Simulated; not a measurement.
# How fast states decay through LuScGa2O6, part 3 of 3

A new crystal, LuScGa2O6: structure, gap and complex bands. It is built by putting Ga for B in the LuScB2O6 structure of space group R-3, with the volume rescaled by atomic radii. The parent structure comes from the Materials Project.

PBE DFT, plane waves, PAW files (the session's first sound run).

So far, gap on path (eV): step 3 (band edges) 3.61.

The structure was built from a prototype and need not be the compound's stable phase.

## Step 6: Complex bands, plane (001)

Level of this step: PBE DFT, plane waves, PAW files; complex bands by layer matching along the plane's normal.

The same for the (001) plane, at (0, 0), (-0.1667, -0.0625) and (0.5, 0), to see how the decay depends on direction.

Contents of input.yaml:

```yaml
crystal:
  lattice:
    - [5.256406778, 0.0, 0.0]
    - [2.628203389, 4.552181802, 0.0]
    - [2.628203389, -1.517393934, 5.250654158]
  atoms:
    - { symbol: Lu, position: [0.0, 0.5, 0.5] }
    - { symbol: Sc, position: [0.0, 0.0, 0.0] }
    - { symbol: Ga, position: [0.381852664, 0.309073668, 0.927221004] }
    - { symbol: Ga, position: [0.618147336, 0.690926332, 0.072778996] }
    - { symbol: O, position: [0.8002295227, 0.9123211471, 0.792477252] }
    - { symbol: O, position: [0.4949720782, 0.5927067747, 0.792477252] }
    - { symbol: O, position: [0.1198438951, 0.2874493302, 0.792477252] }
    - { symbol: O, position: [0.5050279218, 0.4072932253, 0.207522748] }
    - { symbol: O, position: [0.8801561049, 0.7125506698, 0.207522748] }
    - { symbol: O, position: [0.1997704773, 0.0876788529, 0.207522748] }
kpoints:
  mp_grid: { grid: [6, 6, 6] }
scf:
  occupations: { method: fixed }
hamiltonian:
  xc: pbe
output:
  eigenvalues: true
  transmission:
    leads: [[0, 0]]
    kpoints: [[0.0, 0.0], [-0.1667, -0.0625], [0.5, 0.0]]
    e_range: [-1.0, 4.61]
    de: 0.09
```

Started as:

```sh
$ dft run input.yaml --threads 2 --pin off --max-ram 4096MiB --backend cpu --events-out ev --progress --plain --runs-dir out
```

Numbers of over 12 decimals in the logs are rounded to 6 here.

The log of the run:

```text
[...]
Crystal: 10 atoms, lattice volume = 125.638 Å³
Basis set: ecut = 420 eV, 2489 PW (Γ)
Bands: 59, of which v1, the nominal top of the filled ones, is band 49 counted from 1 (48 counted from 0)
Symmetry: 6 space group operations
[...]
k-points: 40 of 216
[...]
SCF iter   1: F=—  HF=-27850.209164 eV  |F-HF|=—  |Δ(HF+E_count)|=         —  Δρ=2.90e-3  dr2=6.42e-3  ethr=1.77e-3  ⟨swp⟩=5.0  Hψ=8800  notcnv=0  defer=282
[...]
SCF iter   8: F=-27850.204844 eV  HF=-27850.204844 eV  |F-HF|=7.93e-8  |Δ(HF+E_count)|=   1.74e-7  Δρ=6.57e-6  dr2=7.68e-8  ethr=1.02e-10  ⟨swp⟩=13.3  Hψ=12319  notcnv=0
SCF 1 converged in 8 iterations: F = -27850.204844 eV  dr2 = 7.68e-8
[...]
transmission: 8 of 24 steps passed
transmission: 16 of 24 steps passed
transmission: 24 of 24 steps passed
SCF converged after 8 iterations
Free energy (F): -27850.204844 eV
[...]
Internal energy: -27850.204844 eV  (E = F + TS)
E sigma→0 (E₀):  -27850.204844 eV
Fermi energy:    7.884113 eV
[...]
--- Band table (eV; the first three rows and the last of 40) ---
  k-point 0: bands = [... 45 lower, 7.7183, 7.8747, 7.8747, 7.8841, 11.5040, 13.3174, 13.3174, 13.3284, ... 6 higher]
  k-point 1: bands = [... 45 lower, 7.5840, 7.5840, 7.8565, 7.8565, 11.8002, 13.3664, 13.3664, 13.3771, ... 6 higher]
  k-point 2: bands = [... 45 lower, 7.5509, 7.5509, 7.7947, 7.7947, 12.3378, 13.4514, 13.4514, 13.5708, ... 6 higher]
  k-point 39: bands = [... 45 lower, 7.5088, 7.5813, 7.6068, 7.7333, 12.7700, 12.8504, 13.3649, 14.0367, ... 6 higher]
--- Transmission ---
  basis      : 211 plane waves across, 8 finite elements along
  points     : 3, as listed
[...]
crystal 0  : O6Ga2Sc1Lu1, at the sites [0, 0], period 5.2507 Å: whole cells are its period
[...]
channels       : 0.000000e0 a spin
[...]
slowest decay  : 0.3062 /Å at (0.0000, 0.0000)
```

Wall time 66 s (2 threads of Arm Neoverse V2, shared host); peak memory 0.77 GiB; 1.7 min of CPU time.

This step gave:

| Item | Value |
| --- | --- |
| decay constant at the filling level, zone centre | 0.3062 Å⁻¹ |
| decay constant at the filling level, slowest listed point | 0.3062 Å⁻¹ |

K parallel (0, 0); values up to 1.5 1/Å, a degenerate pair printed once or twice; energies at which all values exceed this have no row. Im kz of the slowest decaying states against energy, zero at the highest filled level on the SCF mesh:

```csv
energy (eV),decay 1 (Å⁻¹),decay 2 (Å⁻¹),decay 3 (Å⁻¹),decay 4 (Å⁻¹)
-1.00,0.380,0.653,0.653,1.28
-0.82,0.458,0.594,0.594,1.32
-0.55,0.454,0.454,0.522,1.36
-0.37,0.0549,0.0549,0.553,0.578
-0.10,0.127,0.565,0.590,1.38
-0.01,0.0218,0.191,0.509,0.600
0.08,0.0935,0.232,0.450,0.609
0.35,0.185,0.319,0.601,0.634
0.53,0.22,0.359,0.648,0.658
0.80,0.256,0.405,0.666,0.719
0.98,0.274,0.429,0.676,0.751
1.25,0.292,0.458,0.688,0.789
1.43,0.300,0.474,0.695,0.810
1.70,0.306,0.493,0.703,0.836
1.88,0.306,0.503,0.707,0.850
2.15,0.302,0.515,0.712,0.869
2.33,0.295,0.521,0.714,0.879
2.60,0.279,0.528,0.715,0.892
2.78,0.263,0.530,0.716,0.899
3.05,0.229,0.531,0.715,0.908
3.23,0.197,0.529,0.713,0.913
3.50,0.115,0.525,0.709,0.918
3.68,0.520,0.706,0.920,1.04
3.95,0.509,0.700,0.922,0.995
4.13,0.498,0.695,0.923,0.964
4.40,0.478,0.687,0.914,0.921
4.58,0.460,0.681,0.878,0.919
```

K parallel (-0.1667, -0.0625); values up to 1.5 1/Å, a degenerate pair printed once or twice; energies at which all values exceed this have no row. Im kz of the slowest decaying states against energy, zero at the highest filled level on the SCF mesh:

```csv
energy (eV),decay 1 (Å⁻¹),decay 2 (Å⁻¹),decay 3 (Å⁻¹),decay 4 (Å⁻¹)
-1.00,0.0297,0.252,0.317,0.403
-0.73,0.260,0.321,0.350,0.471
-0.46,0.125,0.166,0.354,0.441
-0.19,0.0164,0.0250,0.161,0.385
-0.01,0.116,0.173,0.195,0.210
0.08,0.138,0.213,0.250,0.284
0.44,0.281,0.318,0.347,0.482
0.71,0.328,0.369,0.393,0.557
0.98,0.356,0.409,0.428,0.611
1.25,0.374,0.440,0.455,0.650
1.52,0.384,0.465,0.477,0.678
1.79,0.387,0.485,0.493,0.697
2.06,0.385,0.501,0.506,0.712
2.33,0.377,0.513,0.515,0.722
2.60,0.363,0.521,0.521,0.729
2.87,0.342,0.524,0.526,0.732
3.14,0.312,0.524,0.528,0.732
3.50,0.253,0.519,0.525,0.728
3.77,0.180,0.511,0.520,0.720
4.04,0.498,0.510,0.710,0.715
4.31,0.480,0.497,0.695,0.703
4.58,0.453,0.477,0.675,0.677
```

K parallel (0.5, 0); values up to 1.5 1/Å, a degenerate pair printed once or twice; energies at which all values exceed this have no row. The Im kz of the slowest decaying states by energy, zero at the highest filled level on the SCF mesh:

```csv
energy (eV),decay 1 (Å⁻¹),decay 2 (Å⁻¹),decay 3 (Å⁻¹),decay 4 (Å⁻¹)
-1.00,0.112,0.153,0.181,0.194
-0.73,0.111,0.196,0.203,0.329
-0.46,0.0594,0.176,0.262,0.542
-0.19,0.136,0.214,0.301,0.301
-0.01,0.165,0.185,0.334,0.335
0.08,0.219,0.244,0.373,0.382
0.44,0.330,0.354,0.464,0.493
0.71,0.379,0.401,0.507,0.546
0.98,0.414,0.435,0.540,0.588
1.25,0.440,0.461,0.565,0.621
1.52,0.460,0.481,0.584,0.647
1.79,0.475,0.496,0.599,0.668
2.06,0.486,0.507,0.609,0.685
2.33,0.494,0.515,0.614,0.696
2.60,0.498,0.519,0.615,0.704
2.87,0.499,0.520,0.611,0.706
3.14,0.497,0.518,0.603,0.704
3.50,0.490,0.510,0.581,0.687
3.77,0.481,0.499,0.555,0.665
4.04,0.469,0.478,0.519,0.636
4.31,0.423,0.454,0.483,0.600
4.58,0.281,0.434,0.452,0.553
```

At the listed wavevectors the last open channel is at -0.01 eV and the next at +3.68 eV on the grid. At +1.79 eV, the grid energy nearest the filling level (the middle of the gap on the SCF mesh), the slowest state at the listed wavevectors decays with κ = 0.306 Å⁻¹, its amplitude falling by e over 3.3 Å; the first such run, plane (101), gave 0.291 Å⁻¹.

## Step 7: Band edges at another level, cutoff 500 eV

This step: r2SCAN DFT, plane waves, PAW files.

The edges again with r2SCAN, at the same atoms. Against that run the cutoff is 500 eV against 420.

Contents of input.yaml:

```yaml
crystal:
  lattice:
    - [2.6282033889, 1.5173939341, 5.2506541583]
    - [-2.6282033889, 1.5173939341, 5.2506541583]
    - [0.0, -3.0347878682, 5.2506541583]
  atoms:
    - { symbol: Lu, position: [0.5, 0.5, 0.5] }
    - { symbol: Sc, position: [0.0, 0.0, 0.0] }
    - { symbol: Ga, position: [0.690926332, 0.690926332, 0.690926332] }
    - { symbol: Ga, position: [0.309073668, 0.309073668, 0.309073668] }
    - { symbol: O, position: [0.7125506698, 0.0876788529, 0.4072932253] }
    - { symbol: O, position: [0.0876788529, 0.4072932253, 0.7125506698] }
    - { symbol: O, position: [0.4072932253, 0.7125506698, 0.0876788529] }
    - { symbol: O, position: [0.9123211471, 0.5927067747, 0.2874493302] }
    - { symbol: O, position: [0.5927067747, 0.2874493302, 0.9123211471] }
    - { symbol: O, position: [0.2874493302, 0.9123211471, 0.5927067747] }
kpoints:
  mp_grid: { grid: [6, 6, 6] }
  band_path: { path: [VBM, CBM], npoints: 30 }
scf:
  occupations: { method: fixed }
hamiltonian:
  xc: r2scan
output:
  eigenvalues: true
```

The log of the run:

```text
[...]
Crystal: 10 atoms, lattice volume = 125.638 Å³
Basis set: ecut = 500 eV, 3163 PW (Γ), exchange–correlation on 180×180×180 points (64 copies of the dense FFT grid, shifted against one another)
Bands: 59, of which v1, the nominal top of the filled ones, is band 49 counted from 1 (48 counted from 0)
Symmetry: 6 space group operations
[...]
k-points: 40 of 216
[...]
SCF iter   1: F=—  HF=-27889.461735 eV  |F-HF|=—  |Δ(HF+E_count)|=         —  Δρ=1.43e-2  dr2=2.06e-1  dr2_τ=3.99e-1  ethr=1.77e-3  ⟨swp⟩=4.0  Hψ=7965  notcnv=0  defer=297
[...]
SCF iter   9: F=-27889.617392 eV  HF=-27889.617392 eV  |F-HF|=1.63e-8  |Δ(HF+E_count)|=   5.41e-8  Δρ=4.52e-6  dr2=2.87e-8  dr2_τ=1.82e-9  ethr=1.02e-10  ⟨swp⟩=10.2  Hψ=9198  notcnv=0
SCF 1 converged in 9 iterations: F = -27889.617392 eV  dr2 = 2.87e-8
[...]
SCF converged after 9 iterations
Free energy (F): -27889.617392 eV
[...]
Internal energy: -27889.617392 eV  (E = F + TS)
E sigma→0 (E₀):  -27889.617392 eV
Fermi energy:    7.493288 eV
[...]
--- Band table (eV; the first three rows and the last of 40) ---
  k-point 0: bands = [... 45 lower, 7.3278, 7.4825, 7.4825, 7.4933, 11.6751, 13.4629, 13.4629, 13.4898, ... 6 higher]
  k-point 1: bands = [... 45 lower, 7.2547, 7.3174, 7.4186, 7.4859, 12.1719, 13.4080, 13.4734, 13.5384, ... 6 higher]
  k-point 2: bands = [... 45 lower, 7.0515, 7.2048, 7.3326, 7.4312, 12.9778, 13.2911, 13.4870, 13.6820, ... 6 higher]
  k-point 39: bands = [... 45 lower, 7.2336, 7.2336, 7.3098, 7.3098, 12.7832, 13.6315, 13.6315, 14.0669, ... 6 higher]
```

It took 46 s on 2 threads; peak memory 0.93 GiB; 91 s of CPU time.

Numbers from this step:

```
free energy         : -27889.6174 eV
Fermi energy        : 7.493 eV
gap on the k-mesh   : 4.182 eV
gap on path         : 4.177 eV, by band count; negative where bands overlap
direct gap on path  : 4.182 eV
edge places on path : 0, 0.1659 1/A along the path
```

The electronic bands at the labelled points (eV, zero at the Fermi level (highest filled level under fixed occupations); v1 is the highest filled band, c1 the lowest empty one):

```csv
point,v4,v3,v2,v1,c1,c2,c3,c4
VBM,-0.18,-0.17,-0.03,0.01,4.44,5.94,5.97,6.02
halfway,-0.17,-0.06,-0.02,0.00,4.25,5.96,5.97,6.00
CBM,-0.17,-0.01,-0.01,0.00,4.18,5.97,5.97,6.00
```

The searched edges give 4.18 eV, against 4.18 eV on the mesh.

## Step 8: Complex bands at another level, cutoff 500 eV

This step: r2SCAN DFT, plane waves, PAW files; complex bands by layer matching along the plane's normal.

The complex bands at that level, over its own gap, at (0, 0) and (-0.0625, -0.0417).

Contents of input.yaml:

```yaml
crystal:
  lattice:
    - [6.064594504, 0.0, 0.0]
    - [2.277960398, 4.737162509, 0.0]
    - [2.277960398, 1.820879591, 4.373226058]
  atoms:
    - { symbol: Lu, position: [0.5, 0.5, 0.5] }
    - { symbol: Sc, position: [0.0, 0.0, 0.0] }
    - { symbol: Ga, position: [0.072778996, 0.309073668, 0.309073668] }
    - { symbol: Ga, position: [0.927221004, 0.690926332, 0.690926332] }
    - { symbol: O, position: [0.207522748, 0.9123211471, 0.5927067747] }
    - { symbol: O, position: [0.207522748, 0.5927067747, 0.2874493302] }
    - { symbol: O, position: [0.207522748, 0.2874493302, 0.9123211471] }
    - { symbol: O, position: [0.792477252, 0.4072932253, 0.7125506698] }
    - { symbol: O, position: [0.792477252, 0.7125506698, 0.0876788529] }
    - { symbol: O, position: [0.792477252, 0.0876788529, 0.4072932253] }
kpoints:
  mp_grid: { grid: [6, 6, 6] }
scf:
  occupations: { method: fixed }
hamiltonian:
  xc: r2scan
output:
  eigenvalues: true
  transmission:
    leads: [[0, 0]]
    kpoints: [[0.0, 0.0], [-0.0625, -0.0417]]
    e_range: [-1.0, 5.18]
    de: 0.15
```

The log of the run:

```text
[...]
Crystal: 10 atoms, lattice volume = 125.638 Å³
Basis set: ecut = 500 eV, 3163 PW (Γ), exchange–correlation on 180×160×160 points (64 copies of the dense FFT grid, shifted against one another)
Bands: 59, of which v1, the nominal top of the filled ones, is band 49 counted from 1 (48 counted from 0)
Symmetry: 6 space group operations
[...]
k-points: 40 of 216
[...]
SCF iter   1: F=—  HF=-27889.461699 eV  |F-HF|=—  |Δ(HF+E_count)|=         —  Δρ=1.43e-2  dr2=2.06e-1  dr2_τ=3.99e-1  ethr=1.77e-3  ⟨swp⟩=4.0  Hψ=7953  notcnv=0  defer=298
[...]
SCF iter   9: F=-27889.617392 eV  HF=-27889.617392 eV  |F-HF|=1.63e-8  |Δ(HF+E_count)|=   5.37e-8  Δρ=4.51e-6  dr2=2.87e-8  dr2_τ=1.82e-9  ethr=1.02e-10  ⟨swp⟩=10.2  Hψ=9204  notcnv=0
SCF 1 converged in 9 iterations: F = -27889.617392 eV  dr2 = 2.87e-8
[...]
transmission: 8 of 16 steps passed
transmission: 16 of 16 steps passed
SCF converged after 9 iterations
Free energy (F): -27889.617392 eV
[...]
Internal energy: -27889.617392 eV  (E = F + TS)
E sigma→0 (E₀):  -27889.617392 eV
Fermi energy:    7.493289 eV
[...]
--- Band table (eV; the first three rows and the last of 40) ---
  k-point 0: bands = [... 45 lower, 7.3278, 7.4825, 7.4825, 7.4933, 11.6751, 13.4629, 13.4629, 13.4898, ... 6 higher]
  k-point 1: bands = [... 45 lower, 7.2547, 7.3174, 7.4186, 7.4859, 12.1719, 13.4080, 13.4734, 13.5384, ... 6 higher]
  k-point 2: bands = [... 45 lower, 7.0515, 7.2048, 7.3326, 7.4312, 12.9778, 13.2911, 13.4870, 13.6820, ... 6 higher]
  k-point 39: bands = [... 45 lower, 7.2336, 7.2336, 7.3098, 7.3098, 12.7832, 13.6315, 13.6315, 14.0669, ... 6 higher]
--- Transmission ---
  basis      : 299 plane waves across, 8 finite elements along
  points     : 2, as listed
[...]
channels       : 0.000000e0 a spin
[...]
slowest decay  : 0.3158 /Å at (0.0000, 0.0000)
```

The job ended after 78 s (2 threads; peak memory 1.3 GiB; 2.3 min of CPU time).

Numbers from this step:

```
level to which the leads are filled                       : 2.091 eV from the Fermi level
decay constant at the filling level, zone centre          : 0.3158 Å⁻¹
decay constant at the filling level, slowest listed point : 0.3158 Å⁻¹
```

K parallel (0, 0); values up to 1.5 1/Å, a degenerate pair printed once or twice; energies at which all values exceed this have no row. Table of Im kz of the slowest decaying states by energy, zero at the highest filled level on the SCF mesh:

```csv
energy (eV),decay 1 (Å⁻¹),decay 2 (Å⁻¹),decay 3 (Å⁻¹),decay 4 (Å⁻¹)
-1.00,0.0207,0.175,0.177,0.179
-0.55,0.0383,0.109,0.238,0.303
-0.10,0.170,0.171,0.293,0.360
0.05,0.0890,0.174,0.206,0.254
0.35,0.196,0.351,0.366,0.416
0.80,0.264,0.468,0.474,0.481
1.25,0.298,0.513,0.526,0.568
1.70,0.314,0.528,0.564,0.635
2.00,0.317,0.533,0.581,0.670
2.45,0.310,0.534,0.598,0.710
2.90,0.289,0.531,0.605,0.737
3.35,0.251,0.522,0.605,0.748
3.80,0.182,0.507,0.597,0.729
4.25,0.451,0.521,0.582,0.705
4.70,0.392,0.518,0.559,0.671
5.15,0.296,0.512,0.529,0.618
```

K parallel (-0.0625, -0.0417); values up to 1.5 1/Å, a degenerate pair printed once or twice; energies at which all values exceed this have no row. Im kz of the slowest decaying states against energy, zero at the highest filled level on the SCF mesh:

```csv
energy (eV),decay 1 (Å⁻¹),decay 2 (Å⁻¹),decay 3 (Å⁻¹),decay 4 (Å⁻¹)
-1.00,0.126,0.154,0.167,0.181
-0.55,0.0314,0.0953,0.150,0.215
-0.10,0.120,0.145,0.157,0.166
0.05,0.109,0.185,0.203,0.227
0.35,0.211,0.351,0.372,0.376
0.80,0.275,0.462,0.472,0.472
1.25,0.308,0.496,0.529,0.529
1.70,0.322,0.519,0.538,0.566
2.00,0.325,0.528,0.538,0.582
2.45,0.318,0.534,0.536,0.598
2.90,0.297,0.525,0.538,0.605
3.35,0.260,0.509,0.536,0.604
3.80,0.194,0.485,0.531,0.596
4.25,0.446,0.527,0.582,0.587
4.70,0.389,0.522,0.560,0.564
5.15,0.293,0.514,0.531,0.532
```

At the listed wavevectors the last open channel is at -0.10 eV and the next at +4.25 eV on the grid. At +2.15 eV, the grid energy nearest the filling level (the middle of the gap on the SCF mesh), the slowest state at the listed wavevectors decays with κ = 0.316 Å⁻¹, its amplitude falling by e over 3.2 Å; the first such run, plane (101), gave 0.291 Å⁻¹.

## Step 9: A check of the settings

This step: PBE DFT, plane waves, PAW files; complex bands by layer matching along the plane's normal; changed: crystal.atoms[0].symbol = "lu", scf.max_iter = 60.

This run repeats an earlier one, its twin (the complex run, plane (101)), with two settings changed (starting moments or atoms, scf.max_iter; files written aside). The setting was drawn as a possible misstep, on purpose. Where the input is shown as a difference, that is against the step before, not the twin.

Edit input.yaml of step 8 so:

```diff
@@ -6,3 +6,3 @@
   atoms:
-    - { symbol: Lu, position: [0.5, 0.5, 0.5] }
+    - { symbol: lu, position: [0.5, 0.5, 0.5] }
     - { symbol: Sc, position: [0.0, 0.0, 0.0] }
@@ -20,4 +20,5 @@
   occupations: { method: fixed }
+  max_iter: 60
 hamiltonian:
-  xc: r2scan
+  xc: pbe
 output:
@@ -26,4 +27,4 @@
     leads: [[0, 0]]
-    kpoints: [[0.0, 0.0], [-0.0625, -0.0417]]
-    e_range: [-1.0, 5.18]
-    de: 0.15
+    kpoints: [[0.0, 0.0], [-0.0729, -0.0625]]
+    e_range: [-1.0, 4.61]
+    de: 0.14
```

The log of the run:

```text
Error: YAML parse error: error: line 7 column 17: `lu` is not an element symbol (H … Og, case-exact)
 --> <input>:7:17
  |
5 |     - [2.277960398, 1.820879591, 4.373226058]
6 |   atoms:
7 |     - { symbol: lu, position: [0.5, 0.5, 0.5] }
  |                 ^ `lu` is not an element symbol (H … Og, case-exact)
8 |     - { symbol: Sc, position: [0.0, 0.0, 0.0] }
9 |     - { symbol: Ga, position: [0.072778996, 0.309073668, 0.309073668] }
  |
```

The job ended after 0.02 s (2 threads; peak memory 0.02 GiB).

The input was rejected at the start.

The program's message: “Error: YAML parse error: error: line 7 column 17: `lu` is not an element symbol (H … Og, case-exact)”

The change that led to it: crystal.atoms[0].symbol = "lu".

## Step 10: Outcome

* band gap: 3.61 eV
* least decay constant at mid-gap, normal to (101): 0.291 Å⁻¹
* least decay constant at mid-gap, normal to (001): 0.306 Å⁻¹
* least decay constant on a mesh, normal to (101): 0.291 Å⁻¹
* least decay constant, r2SCAN: 0.316 Å⁻¹

What this shows: With PBE, the slowest decay at the wavevectors tried is κ = 0.291 Å⁻¹, normal to (101). Through such a film the transmission near mid-gap falls as exp(−2κd), a factor of ten every 4.0 Å. The directions tried decay at nearly the same rate. A free electron under a barrier of half the gap would need a mass of 0.18 mₑ to decay at this rate. With r2SCAN the gap goes from 3.61 to 4.18 eV and the decay constant, over the first 2 listed wavevectors (which shift with the band edges), from 0.291 to 0.316 Å⁻¹. The compound is made up by substitution; its stability against other phases and against distortions of the cell's symmetry was not tested. A semilocal functional narrows gaps, so real decay constants are likely larger.

[Logs are printed without paths, hosts, clocks, repeated set-up lines and the standing remarks that a program may print on its own settings, such as how far it seeks lower states.]

[Hosts, paths, dates, database ids (printed as entryN), source tags and the programs' standing remarks are cut or masked in the printed files.]

[New means built here by substitution; the compound itself may be known and measured.]
